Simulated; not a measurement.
Entries from a set of simulations; values are calculated unless marked as measured.

## The 2H-WSeTe bilayer (2H stacking) between two gates

The cell holds 6 atoms: 2 Te, 2 W and 2 Se. Its edges and angles: a = 3.392 Å, b = 3.392 Å, c = 51.052 Å, α = 90.0°, β = 90.0°, γ = 120.0°. Regions: layer 1: 2H-WSeTe, 3 atoms (1 Te, 1 W and 1 Se); layer 2: 2H-WSeTe, 3 atoms (1 Te, 1 W and 1 Se). Vacuum lies along c.

```
method                                   : plane-wave DFT, PBE-D3(BJ), built-in PAW (and 1 further level or step)
program                                  : unnamed code
settings of one run                      : cutoff 420 eV, 24×24×1 k-mesh, Fermi-Dirac occupations, smearing width 0.02585 eV, 2 layers, stack 2H-WSeTe bilayer (2H stacking), gates two, opposite, displacement field 0, PAW set soft 2, distance from the layer to a gate 5 Å
cost                                     : 9 runs, 15 min in all on 4 threads of Intel Xeon Platinum 8375C at 2.90GHz (Ice Lake), shared host (the runs of this entry)
notes                                    : The program’s warnings: xc potential rough in thin density. Spin-orbit coupling is left out, which matters for the bands of elements this heavy.
gap with uncharged gates                 : 0.840 eV
electrostatic distance between the gates : 8.30 Å
geometric distance between the gates     : 20.2 Å
gap at 3.62 V/nm                         : 0.616 eV
```

The gap goes from 0.84 to 0.62 eV at 3.6 V/nm. The layers screen the field: the voltage is that of a vacuum gap 11.9 Å narrower than the real distance.

[Logs are printed without paths, hosts, clocks, repeated set-up lines and the standing remarks that a program may print on its own settings, such as how far it seeks lower states.]

[Hosts, paths, dates, database ids (printed as entryN), source tags and the programs' standing remarks are cut or masked in the printed files.]

[Maps of the electrostatic potential energy from the program leave out the sawtooth potential of an applied field or a dipole correction, so their vacuum need not be flat; planar profiles and work functions include it.]
